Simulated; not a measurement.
# H-type WSSe bilayer (3R stacking) in a perpendicular field, part 3 of 4

Aim: how the H-type WSSe bilayer (3R stacking) screens a field along its normal, and what the field does to its bands. A positive field points along +c.

Plane-wave DFT, PBE-D4, built-in PAW (the session's first sound run).

So far, gap along the path (eV): step 3 (single point, field 0) 1.07; step 5 (field -0.05 V/Å) 1.10; step 6 (field 0.1 V/Å) 1.01; step 7 (field 0.2 V/Å) 0.943; step 8 (field 0.3 V/Å) 0.872.

### Step 9. Response, atoms held

This step: plane-wave DFT, PBE-D4, built-in PAW; response to a field along the normal, atoms held.

The dipoles give the slope, and the difference of two potentials shows where the field is screened.

Numbers from this step:

| Quantity | Value |
| --- | --- |
| equivalent conductor thickness p/(ε₀AE) | 10.76 Å |
| distance between the outer atoms | 9.480 Å |

Table of dipole of the cell by applied field:

| applied field (V/Å) | dipole of the cell (e·Å) |
| --- | --- |
| -0.050 | -0.0916 |
| 0.000 | -0.0649 |
| 0.050 | -0.0383 |
| 0.100 | -0.0116 |
| 0.200 | 0.0418 |
| 0.300 | 0.0953 |

Local field over the applied field, running mean. From the potentials at -0.05 and 0.05 V/Å; running mean over 2.5 Å. Table of local field over applied field by z:

| z (Å) | local field over applied field |
| --- | --- |
| 4.5 | 0.998 |
| 5.0 | 0.995 |
| 5.5 | 0.985 |
| 6.0 | 0.960 |
| 6.5 | 0.900 |
| 7.0 | 0.783 |
| 7.5 | 0.621 |
| 8.0 | 0.444 |
| 8.5 | 0.272 |
| 9.0 | 0.138 |
| 9.5 | 0.0701 |
| 10.0 | 0.0444 |
| 10.5 | 0.0354 |
| 11.0 | 0.0441 |
| 11.5 | 0.0633 |
| 12.0 | 0.101 |
| 12.5 | 0.169 |
| 13.0 | 0.236 |
| 13.5 | 0.265 |
| 14.0 | 0.259 |
| 14.5 | 0.213 |
| 15.0 | 0.137 |
| 15.5 | 0.0766 |
| 16.0 | 0.0489 |
| 16.5 | 0.0384 |
| 17.0 | 0.0395 |
| 17.5 | 0.0585 |
| 18.0 | 0.0945 |
| 18.5 | 0.183 |
| 19.0 | 0.329 |
| 19.5 | 0.504 |
| 20.0 | 0.676 |
| 20.5 | 0.828 |
| 21.0 | 0.926 |
| 21.5 | 0.972 |
| 22.0 | 0.990 |
| 22.5 | 0.997 |
| 23.0 | 0.999 |

Electrons, planar mean, per unit field. Induced electron density against z:

| z (Å) | induced electron density (e/Å³ per V/Å) |
| --- | --- |
| 4.5 | 7.1e-6 |
| 5.0 | 2.2e-5 |
| 5.5 | 6.6e-5 |
| 6.0 | 1.9e-4 |
| 6.5 | 5.1e-4 |
| 7.0 | 0.00127 |
| 7.5 | 0.00269 |
| 8.0 | 0.00356 |
| 8.5 | 0.00155 |
| 9.0 | 8.4e-4 |
| 9.5 | 4.6e-4 |
| 10.0 | -8.0e-4 |
| 10.5 | -7.2e-6 |
| 11.0 | 3.4e-4 |
| 11.5 | 1.2e-4 |
| 12.0 | -7.4e-4 |
| 12.5 | -8.6e-4 |
| 13.0 | -0.00200 |
| 13.5 | -7.8e-4 |
| 14.0 | 0.00146 |
| 14.5 | 0.00174 |
| 15.0 | 8.2e-4 |
| 15.5 | 5.7e-4 |
| 16.0 | -3.1e-4 |
| 16.5 | -4.4e-4 |
| 17.0 | 1.8e-4 |
| 17.5 | 3.7e-4 |
| 18.0 | -4.4e-4 |
| 18.5 | -9.2e-4 |
| 19.0 | -0.00219 |
| 19.5 | -0.00358 |
| 20.0 | -0.00222 |
| 20.5 | -9.5e-4 |
| 21.0 | -3.6e-4 |
| 21.5 | -1.3e-4 |
| 22.0 | -4.3e-5 |
| 22.5 | -1.4e-5 |
| 23.0 | -4.5e-6 |

The smaller of the gaps on the path and on the k-mesh, counted as 0 under 0.03 eV. Gap against applied field:

| applied field (V/Å) | gap (eV) |
| --- | --- |
| -0.050 | 1.10 |
| 0.000 | 1.07 |
| 0.050 | 1.04 |
| 0.100 | 1.01 |
| 0.200 | 0.943 |
| 0.300 | 0.872 |

By hand: between -0.05 and 0.05 V/Å the dipole changes by 0.05332 e·Å, a slope of 0.5332 e·Å²/V. A perfect conductor of thickness t has p = ε₀AEt, so t = 180.95 × 0.5332 / 8.973 = 10.75 Å (e/ε₀ = 180.95 V·Å, A in Å²).

The induced dipole is that of a conductor 10.76 Å thick.

### Step 10. Same geometry, cutoff 420 eV, functional LDA

This step: plane-wave DFT, LDA, built-in PAW.

The geometry is kept and the functional is LDA; other changes against the main runs: SCF threshold 1.0e-10 → 1.0e-09 eV, k-mesh 18×18×1 → 6×6×1 and no dispersion term, which doesn't act on the electrons.

Input file input.yaml:

```yaml
crystal:
  lattice:
    - [3.2188851267, 0.0, 0.0]
    - [-1.6094425634, 2.7876362916, 0.0]
    - [0.0, 0.0, 27.4804456202]
  atoms:
    - { symbol: Se, position: [0.3333333333, 0.6666666667, 0.3275056061] }
    - { symbol: W, position: [0.0, 0.0, 0.3900481114] }
    - { symbol: S, position: [0.3333333333, 0.6666666667, 0.4460661024] }
    - { symbol: Se, position: [0.6666666667, 0.3333333333, 0.5538910966] }
    - { symbol: W, position: [0.3333333333, 0.6666666667, 0.6163692891] }
    - { symbol: S, position: [0.6666666667, 0.3333333333, 0.6724943939] }
kpoints:
  mp_grid: { grid: [6, 6, 1] }
hamiltonian:
  xc: lda
scf:
  occupations: { method: fermi_dirac, width: 0.02585 }
  convergence: { dr2_threshold: 1.0e-09 }
efield:
  axis: 3
  dipole_correction: true
  ramp_position: 0.97
  ramp_width: 0.06
  amplitude: 0.1
output:
  write_potential: true
  write_density: true
  volumetric_format: npy
```

Command:

```bash
dft run input.yaml --threads 4 --pin off --max-ram 6144MiB --backend cpu --events-out ev --progress --plain --runs-dir out
```

Numbers of over 12 decimals in the logs are rounded to 6 here.

Output:

```text
[...]
Crystal: 6 atoms, lattice volume = 246.584 Å³
Basis set: ecut = 420 eV, 4915 PW (Γ)
Bands: 44, of which v1, the nominal top of the filled ones, is band 36 counted from 1 (35 counted from 0)
Symmetry: 6 space group operations
[...]
k-points: 7 of 36 (time reversal used)
[...]
SCF iter   1: F=—  HF=-32770.448843 eV  |F-HF|=—  |Δ(HF+E_count)|=         —  Δρ=2.62e-2  dr2=2.61e0  ethr=3.10e-3  p=0.059 e·Å  D=4.30e-2 V/Å  ΔV_dip=-1.18 eV  dr2_dipole=2.25e-1  V_vac-E_F(+/−)=6.56/5.21 eV  ⟨swp⟩=10.3  Hψ=1441  notcnv=0
[...]
SCF iter  15: F=-32769.654081 eV  HF=-32769.654081 eV  |F-HF|=8.73e-11  |Δ(HF+E_count)|=  1.16e-10  Δρ=1.41e-7  dr2=9.68e-11  ethr=1.39e-12  p=-0.007 e·Å  D=-5.41e-3 V/Å  ΔV_dip=0.15 eV  dr2_dipole=1.12e-11  V_vac-E_F(+/−)=6.06/3.39 eV  ⟨swp⟩=1.6  Hψ=690  notcnv=0
SCF 1 converged in 15 iterations: F = -32769.654081 eV  dr2 = 9.68e-11
[...]
SCF converged after 15 iterations
Free energy (F): -32769.654081 eV
[...]
Internal energy: -32769.654081 eV  (E = F + TS)
E sigma→0 (E₀):  -32769.654081 eV
Fermi energy:    3.224781 eV
Dipole field:    D = -0.005409 V/Å  (p = -0.007370 e·Å, saw-weighted, corrected)
Work function:   not extracted (applied field tilts the vacuum); planar V_es + V_field profile in the machine report
[...]
--- Band table (eV; the first three rows and the last of 7) ---
  k-point 0: bands = [... 32 lower, 1.4052, 1.4052, 2.0660, 2.7508, 4.9612, 4.9612, 5.2172, 5.2172, ... 4 higher]
  k-point 1: bands = [... 32 lower, 0.9787, 1.1609, 1.8253, 2.2536, 4.1774, 4.7151, 4.7617, 5.1622, ... 4 higher]
  k-point 2: bands = [... 32 lower, 0.7854, 0.9919, 1.3977, 1.4631, 4.2369, 4.4839, 4.9006, 5.1040, ... 4 higher]
  k-point 6: bands = [... 32 lower, -0.2005, 0.2438, 2.0042, 2.6017, 3.7952, 4.4124, 4.9662, 5.5498, ... 4 higher]
```

Run time: 3.7 s. Hardware: 4 threads of Arm Neoverse V1, shared host; peak memory 0.56 GiB.

Numbers from this step:

| Quantity | Value |
| --- | --- |
| dipole along the normal | -0.007370 e·Å |

The dipole is -0.00737 e·Å.

### Step 11. Same geometry, cutoff 420 eV, functional LDA (run 2)

The same run in the opposite field.

input.yaml: that of step 10 with these lines changed.

```diff
@@ -24,3 +24,3 @@
   ramp_width: 0.06
-  amplitude: 0.1
+  amplitude: -0.1
 output:
```

Output:

```text
[...]
Crystal: 6 atoms, lattice volume = 246.584 Å³
Basis set: ecut = 420 eV, 4915 PW (Γ)
Bands: 44, of which v1, the nominal top of the filled ones, is band 36 counted from 1 (35 counted from 0)
Symmetry: 6 space group operations
[...]
k-points: 7 of 36 (time reversal used)
[...]
k-point 0: bands = [... 32 lower, 1.3356, 1.3356, 2.0608, 2.7235, 5.0404, 5.0404, 5.3141, 5.3141, ... 4 higher]
  k-point 1: bands = [... 32 lower, 0.9133, 1.1460, 1.8568, 2.1824, 4.2712, 4.7300, 4.8468, 5.1573, ... 4 higher]
  k-point 2: bands = [... 32 lower, 0.8769, 1.0355, 1.3304, 1.3826, 4.3212, 4.5709, 4.8736, 5.0350, ... 4 higher]
  k-point 6: bands = [... 32 lower, -0.1522, 0.1684, 2.0936, 2.5318, 3.8833, 4.3411, 5.0453, 5.4804, ... 4 higher]
[key lines of the parts left out:]
SCF converged after 16 iterations
Free energy (F): -32769.666269 eV
Fermi energy:    3.250805 eV
Dipole field:    D = -0.084011 V/Å  (p = -0.114482 e·Å, saw-weighted, corrected)
```

The job ended after 3.7 s (4 threads; peak memory 0.56 GiB).

The dipole is -0.114 e·Å.

### Step 12. Response at this level

This step: plane-wave DFT, LDA, built-in PAW; response to a field along the normal, atoms held.

The two signs of the field give the slope at this level.

This step gave:

| Quantity | Value |
| --- | --- |
| equivalent conductor thickness p/(ε₀AE) | 10.80 Å |

The induced dipole is that of a conductor 10.80 Å thick.

### Step 13. Same geometry, cutoff 420 eV, functional PBE

This step: plane-wave DFT, PBE, built-in PAW.

The geometry is kept and the functional is PBE; other changes against the main runs: SCF threshold 1.0e-10 → 1.0e-09 eV, k-mesh 18×18×1 → 6×6×1 and no dispersion term, which doesn't act on the electrons.

input.yaml: that of step 11 with these lines changed.

```diff
@@ -15,3 +15,3 @@
 hamiltonian:
-  xc: lda
+  xc: pbe
 scf:
@@ -24,3 +24,3 @@
   ramp_width: 0.06
-  amplitude: -0.1
+  amplitude: 0.1
 output:
```

Output:

```text
[...]
Crystal: 6 atoms, lattice volume = 246.584 Å³
Basis set: ecut = 420 eV, 4915 PW (Γ)
Bands: 44, of which v1, the nominal top of the filled ones, is band 36 counted from 1 (35 counted from 0)
Symmetry: 6 space group operations
[...]
k-points: 7 of 36 (time reversal used)
[...]
k-point 0: bands = [... 32 lower, 1.7001, 1.7001, 2.3373, 3.0349, 5.2185, 5.2185, 5.4845, 5.4845, ... 4 higher]
  k-point 1: bands = [... 32 lower, 1.2737, 1.4296, 2.0709, 2.5494, 4.4751, 5.0239, 5.0307, 5.4641, ... 4 higher]
  k-point 2: bands = [... 32 lower, 1.0163, 1.2403, 1.6684, 1.7559, 4.5374, 4.7662, 5.2353, 5.4267, ... 4 higher]
  k-point 6: bands = [... 32 lower, 0.0247, 0.5025, 2.2732, 2.9133, 4.0823, 4.7413, 5.2816, 5.9091, ... 4 higher]
[key lines of the parts left out:]
SCF converged after 15 iterations
Free energy (F): -33515.939282 eV
Fermi energy:    3.517605 eV
Dipole field:    D = -0.008220 V/Å  (p = -0.011202 e·Å, saw-weighted, corrected)
```

Run time: 3.6 s. Hardware: 4 threads; peak memory 0.57 GiB; 13 s of CPU time.

The dipole is -0.0112 e·Å.

### Step 14. Same geometry, cutoff 420 eV, functional PBE (run 2)

The same run in the opposite field.

input.yaml: that of step 13 with these lines changed.

```diff
@@ -24,3 +24,3 @@
   ramp_width: 0.06
-  amplitude: 0.1
+  amplitude: -0.1
 output:
```

Output:

```text
[...]
Crystal: 6 atoms, lattice volume = 246.584 Å³
Basis set: ecut = 420 eV, 4915 PW (Γ)
Bands: 44, of which v1, the nominal top of the filled ones, is band 36 counted from 1 (35 counted from 0)
Symmetry: 6 space group operations
[...]
k-points: 7 of 36 (time reversal used)
[...]
k-point 0: bands = [... 32 lower, 1.6281, 1.6281, 2.3399, 3.0016, 5.3009, 5.3009, 5.5856, 5.5856, ... 4 higher]
  k-point 1: bands = [... 32 lower, 1.2060, 1.4104, 2.1078, 2.4747, 4.5736, 5.0503, 5.1127, 5.4566, ... 4 higher]
  k-point 2: bands = [... 32 lower, 1.1116, 1.2862, 1.5987, 1.6735, 4.6271, 4.8569, 5.2048, 5.3551, ... 4 higher]
  k-point 6: bands = [... 32 lower, 0.0717, 0.4252, 2.3662, 2.8411, 4.1740, 4.6676, 5.3650, 5.8376, ... 4 higher]
[key lines of the parts left out:]
SCF converged after 15 iterations
Free energy (F): -33515.952196 eV
Fermi energy:    3.543363 eV
Dipole field:    D = -0.086523 V/Å  (p = -0.117905 e·Å, saw-weighted, corrected)
```

The job ended after 3.6 s (4 threads; peak memory 0.57 GiB).

The dipole is -0.118 e·Å.

### Step 15. Response at this level

This step: plane-wave DFT, PBE, built-in PAW; response to a field along the normal, atoms held.

The induced dipole is that of a conductor 10.76 Å thick.

### Step 16. Same geometry, cutoff 500 eV, functional r2SCAN

This step: plane-wave DFT, r2SCAN, built-in PAW.

The geometry is kept and the functional is r2SCAN; other changes against the main runs: SCF threshold 1.0e-10 → 1.0e-09 eV, cutoff 420 → 500, k-mesh 18×18×1 → 6×6×1 and no dispersion term, which doesn't act on the electrons.

input.yaml: that of step 14 with these lines changed.

```diff
@@ -15,3 +15,3 @@
 hamiltonian:
-  xc: pbe
+  xc: r2scan
 scf:
@@ -24,3 +24,3 @@
   ramp_width: 0.06
-  amplitude: -0.1
+  amplitude: 0.1
 output:
```

Output:

```text
[...]
Crystal: 6 atoms, lattice volume = 246.584 Å³
Basis set: ecut = 500 eV, 6215 PW (Γ), exchange–correlation on 96×96×864 points (64 copies of the dense FFT grid, shifted against one another)
Bands: 44, of which v1, the nominal top of the filled ones, is band 36 counted from 1 (35 counted from 0)
Symmetry: 6 space group operations
[...]
k-points: 7 of 36 (time reversal used)
[...]
k-point 0: bands = [... 32 lower, 1.4291, 1.4291, 2.1435, 2.8705, 5.2010, 5.2010, 5.4267, 5.4267, ... 4 higher]
  k-point 1: bands = [... 32 lower, 0.9899, 1.1654, 1.8549, 2.3605, 4.4601, 4.9643, 5.0471, 5.4472, ... 4 higher]
  k-point 2: bands = [... 32 lower, 0.7071, 0.9893, 1.3709, 1.5335, 4.5070, 4.7065, 5.2308, 5.3795, ... 4 higher]
  k-point 6: bands = [... 32 lower, -0.3197, 0.1662, 2.0708, 2.7217, 3.9988, 4.6718, 5.3002, 5.9265, ... 4 higher]
[key lines of the parts left out:]
SCF converged after 14 iterations
Free energy (F): -33566.866003 eV
Fermi energy:    3.412101 eV
Dipole field:    D = -0.008645 V/Å  (p = -0.011781 e·Å, saw-weighted, corrected)
```

The job ended after 9.1 s (4 threads; peak memory 0.99 GiB; 35 s of CPU time).

The dipole is -0.0118 e·Å.

### Step 17. Same geometry, cutoff 500 eV, functional r2SCAN (run 2)

The same run in the opposite field.

input.yaml: that of step 16 with these lines changed.

```diff
@@ -24,3 +24,3 @@
   ramp_width: 0.06
-  amplitude: 0.1
+  amplitude: -0.1
 output:
```

Output:

```text
[...]
Crystal: 6 atoms, lattice volume = 246.584 Å³
Basis set: ecut = 500 eV, 6215 PW (Γ), exchange–correlation on 96×96×864 points (64 copies of the dense FFT grid, shifted against one another)
Bands: 44, of which v1, the nominal top of the filled ones, is band 36 counted from 1 (35 counted from 0)
Symmetry: 6 space group operations
[...]
k-points: 7 of 36 (time reversal used)
[...]
k-point 0: bands = [... 32 lower, 1.3504, 1.3504, 2.1490, 2.8337, 5.2882, 5.2882, 5.5337, 5.5337, ... 4 higher]
  k-point 1: bands = [... 32 lower, 0.9156, 1.1389, 1.8977, 2.2807, 4.5608, 5.0585, 5.0588, 5.4508, ... 4 higher]
  k-point 2: bands = [... 32 lower, 0.8082, 1.0457, 1.2950, 1.4447, 4.5999, 4.8028, 5.1910, 5.3017, ... 4 higher]
  k-point 6: bands = [... 32 lower, -0.2701, 0.0824, 2.1695, 2.6432, 4.0965, 4.5917, 5.3881, 5.8484, ... 4 higher]
[key lines of the parts left out:]
SCF converged after 12 iterations
Free energy (F): -33566.878914 eV
Fermi energy:    3.439114 eV
Dipole field:    D = -0.086083 V/Å  (p = -0.117306 e·Å, saw-weighted, corrected)
```

Elapsed: 8.3 s, on 4 threads; peak memory 0.99 GiB; 32 s of CPU time.

The dipole is -0.117 e·Å.

### Step 18. Response at this level

This step: plane-wave DFT, r2SCAN, built-in PAW; response to a field along the normal, atoms held.

The induced dipole is that of a conductor 10.64 Å thick.

### Step 19. Same geometry, cutoff 420 eV, functional HSE06

This step: plane-wave DFT, HSE06, built-in PAW.

The geometry is kept and the functional is HSE06; other changes against the main runs: SCF threshold 1.0e-10 → 1.0e-09 eV, k-mesh 18×18×1 → 6×6×1 and no dispersion term, which doesn't act on the electrons.

input.yaml: that of step 17 with these lines changed.

```diff
@@ -15,3 +15,3 @@
 hamiltonian:
-  xc: r2scan
+  xc: hse06
 scf:
@@ -24,3 +24,3 @@
   ramp_width: 0.06
-  amplitude: -0.1
+  amplitude: 0.1
 output:
```

Output:

```text
[...]
Crystal: 6 atoms, lattice volume = 246.584 Å³
Basis set: ecut = 420 eV, 4915 PW (Γ)
Bands: 44, of which v1, the nominal top of the filled ones, is band 36 counted from 1 (35 counted from 0)
Symmetry: 6 space group operations
[...]
k-points: 7 of 36 (time reversal used)
[...]
k-point 1: bands = [... 32 lower, 0.6910, 0.8425, 1.5612, 2.1182, 4.6701, 5.2437, 5.3095, 5.7479]
  k-point 2: bands = [... 32 lower, 0.3629, 0.6290, 1.0776, 1.2153, 4.7318, 4.9774, 5.5041, 5.7023]
  k-point 6: bands = [... 32 lower, -0.7699, -0.2513, 1.8633, 2.5646, 4.1644, 4.8887, 5.5938, 6.2683]
  guard bands above this table: 4 of the run's 44 bands. The solve was not asked for them (output.publish_guard_bands: true or output.eigenvalues: true publishes all)
[key lines of the parts left out:]
Free energy (F): -33521.944762 eV
Fermi energy:    3.402492 eV
Dipole field:    D = -0.011424 V/Å  (p = -0.015568 e·Å, saw-weighted, corrected)
```

The job ended after 43 s (4 threads; peak memory 3.3 GiB).

A gap read on the k-mesh alone can miss the band edges.

The dipole is -0.0156 e·Å.

### Step 20. Same geometry, cutoff 420 eV, functional HSE06 (run 2)

The same run in the opposite field.

input.yaml: that of step 19 with these lines changed.

```diff
@@ -24,3 +24,3 @@
   ramp_width: 0.06
-  amplitude: 0.1
+  amplitude: -0.1
 output:
```

Output:

```text
[...]
Crystal: 6 atoms, lattice volume = 246.584 Å³
Basis set: ecut = 420 eV, 4915 PW (Γ)
Bands: 44, of which v1, the nominal top of the filled ones, is band 36 counted from 1 (35 counted from 0)
Symmetry: 6 space group operations
[...]
k-points: 7 of 36 (time reversal used)
[...]
--- Band table (eV; the first three rows and the last of 7) ---
  k-point 0: bands = [... 32 lower, 1.0970, 1.0970, 1.8900, 2.6372, 5.6004, 5.6004, 5.8628, 5.8628]
  k-point 1: bands = [... 32 lower, 0.6124, 0.8127, 1.6061, 2.0361, 4.7796, 5.3219, 5.3434, 5.7494]
  k-point 2: bands = [... 32 lower, 0.4693, 0.6879, 0.9977, 1.1227, 4.8317, 5.0789, 5.4653, 5.6203]
  k-point 6: bands = [... 32 lower, -0.7178, -0.3379, 1.9674, 2.4820, 4.2670, 4.8041, 5.6868, 6.1875]
[...]
[key lines of the parts left out:]
Free energy (F): -33521.958378 eV
Fermi energy:    3.431212 eV
Dipole field:    D = -0.088473 V/Å  (p = -0.120563 e·Å, saw-weighted, corrected)
```

Wall time 43 s (4 threads); peak memory 3.3 GiB; 2.7 min of CPU time.

The dipole is -0.121 e·Å.

### Step 21. The series together

Times are for 4 threads of Arm Neoverse V1, shared host. The runs compared:

| no. | functional | field | dipole along the normal (e·Å) | time | memory (GiB) |
| --- | --- | --- | --- | --- | --- |
| 1 | lda | 0.1 V/Å | -0.007370 | 3.7 s | 0.56 |
| 2 | lda | -0.1 V/Å | -0.1145 | 3.7 s | 0.56 |
| 3 | pbe | 0.1 V/Å | -0.01120 | 3.6 s | 0.57 |
| 4 | pbe | -0.1 V/Å | -0.1179 | 3.6 s | 0.57 |
| 5 | r2scan | 0.1 V/Å | -0.01178 | 9.1 s | 0.99 |
| 6 | r2scan | -0.1 V/Å | -0.1173 | 8.3 s | 0.99 |
| 7 | hse06 | 0.1 V/Å | -0.01557 | 43 s | 3.3 |
| 8 | hse06 | -0.1 V/Å | -0.1206 | 43 s | 3.3 |

### Step 22. Response at this level

This step: plane-wave DFT, HSE06, built-in PAW; response to a field along the normal, atoms held.

The induced dipole is that of a conductor 10.59 Å thick.

### Step 23. The same run with other settings

This step: plane-wave DFT, PBE-D4, built-in PAW.

An input spoilt on purpose, to show how the run answers: it repeats the earlier run at 0.05 V/Å with efield.ramp_width from ramp_width to ramp-width, and scf.max_iter set to 80.

input.yaml, the sections that differ from step 20:

```yaml
kpoints:
  mp_grid: { grid: [18, 18, 1] }
  band_path:
    path: [[0, 0, 0], [0.5, 0, 0], [0.33333333, 0.33333333, 0], [0, 0, 0]]
    npoints: 16
hamiltonian:
  xc: pbe
  dispersion: d4
scf:
  occupations: { method: fermi_dirac, width: 0.02585 }
  convergence: { dr2_threshold: 1.0e-10 }
  max_iter: 80
efield:
  axis: 3
  dipole_correction: true
  ramp_position: 0.97
  ramp-width: 0.06
  amplitude: 0.05
# crystal, output: as in step 20
```

Output:

```text
Error: YAML parse error: error: line 29 column 3: unknown field `ramp-width`, expected one of axis, amplitude, dipole_correction, ramp_position, ramp_width
  --> <input>:29:3
   |
27 |   dipole_correction: true
28 |   ramp_position: 0.97
29 |   ramp-width: 0.06
   |   ^ unknown field `ramp-width`, expected one of axis, amplitude, dipole_correction, ramp_position, ramp_width
30 |   amplitude: 0.05
31 | output:
   |
```

Wall time 0.01 s (4 threads); peak memory 0.07 GiB.

The program refused the input before any cycle.

The program's message: “Error: YAML parse error: error: line 29 column 3: unknown field `ramp-width`, expected one of axis, amplitude, dipole_correction, ramp_position, ramp_width”

A key was misspelt on purpose.

(Continued in part 4 of 4.)

[Logs are printed without paths, hosts, clocks, repeated set-up lines and the standing remarks that a program may print on its own settings, such as how far it seeks lower states.]

[Hosts, paths, dates, database ids (printed as entryN), source tags and the programs' standing remarks are cut or masked in the printed files.]

[Maps of the electrostatic potential energy from the program leave out the sawtooth potential of an applied field or a dipole correction, so their vacuum need not be flat; planar profiles and work functions include it.]
